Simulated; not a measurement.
Computed results, one entry a study.

```xyz
14
Lattice="2.942 0.000 0.000 -1.471 2.548 0.000 0.000 0.000 35.459" Properties=species:S:1:pos:R:3 subject="CrGe2N4 bilayer (AA') in a perpendicular field" method="plane-wave DFT, PBE-D3(BJ), built-in PAW (and 2 further levels or steps)" program="unnamed code" settings_of_one_run="cutoff 420 eV, 18×18×1 k-mesh, Fermi-Dirac occupations, smearing width 0.02585 eV, 2 layers, stack CrGe2N4 bilayer (AA'), PAW set soft 2" cost="11 runs, 21 min in all on 4 threads of Arm Neoverse V1, shared host (the runs of this entry)" notes="The program’s warnings: xc potential rough in thin density. Semilocal functionals give gaps that are too small, and excitons are not included. The first relaxation ran with spin and lost its moment, and the later runs have none; other magnetic states were not tried. Spin-orbit coupling is left out. The outer anions sit over the metal atoms, one of several polytypes of such layers and not the lowest for every compound." gap_without_field="0.129 eV" ionisation_energy_upper_face="5.78 eV" electron_affinity_upper_face="5.65 eV" equivalent_conductor_thickness_atoms_held="17.7 Å" equivalent_conductor_thickness_atoms_relaxed="18.2 Å"
N     0.000    0.000    9.000
Ge    0.000    1.698    9.674
N     0.000    1.698   11.552
Cr    0.000    0.000   12.673
N     0.000    1.698   13.794
Ge    0.000    1.698   15.671
N     0.000    0.000   16.338
N     0.000    1.698   19.121
Ge    0.000    0.000   19.788
N     0.000    0.000   21.664
Cr    0.000    1.698   22.785
N     0.000    0.000   23.907
Ge    0.000    0.000   25.785
N     0.000    1.698   26.459
```

[Logs are printed without paths, hosts, clocks, repeated set-up lines and the standing remarks that a program may print on its own settings, such as how far it seeks lower states.]

[Hosts, paths, dates, database ids (printed as entryN), source tags and the programs' standing remarks are cut or masked in the printed files.]

[Maps of the electrostatic potential energy from the program leave out the sawtooth potential of an applied field or a dipole correction, so their vacuum need not be flat; planar profiles and work functions include it.]
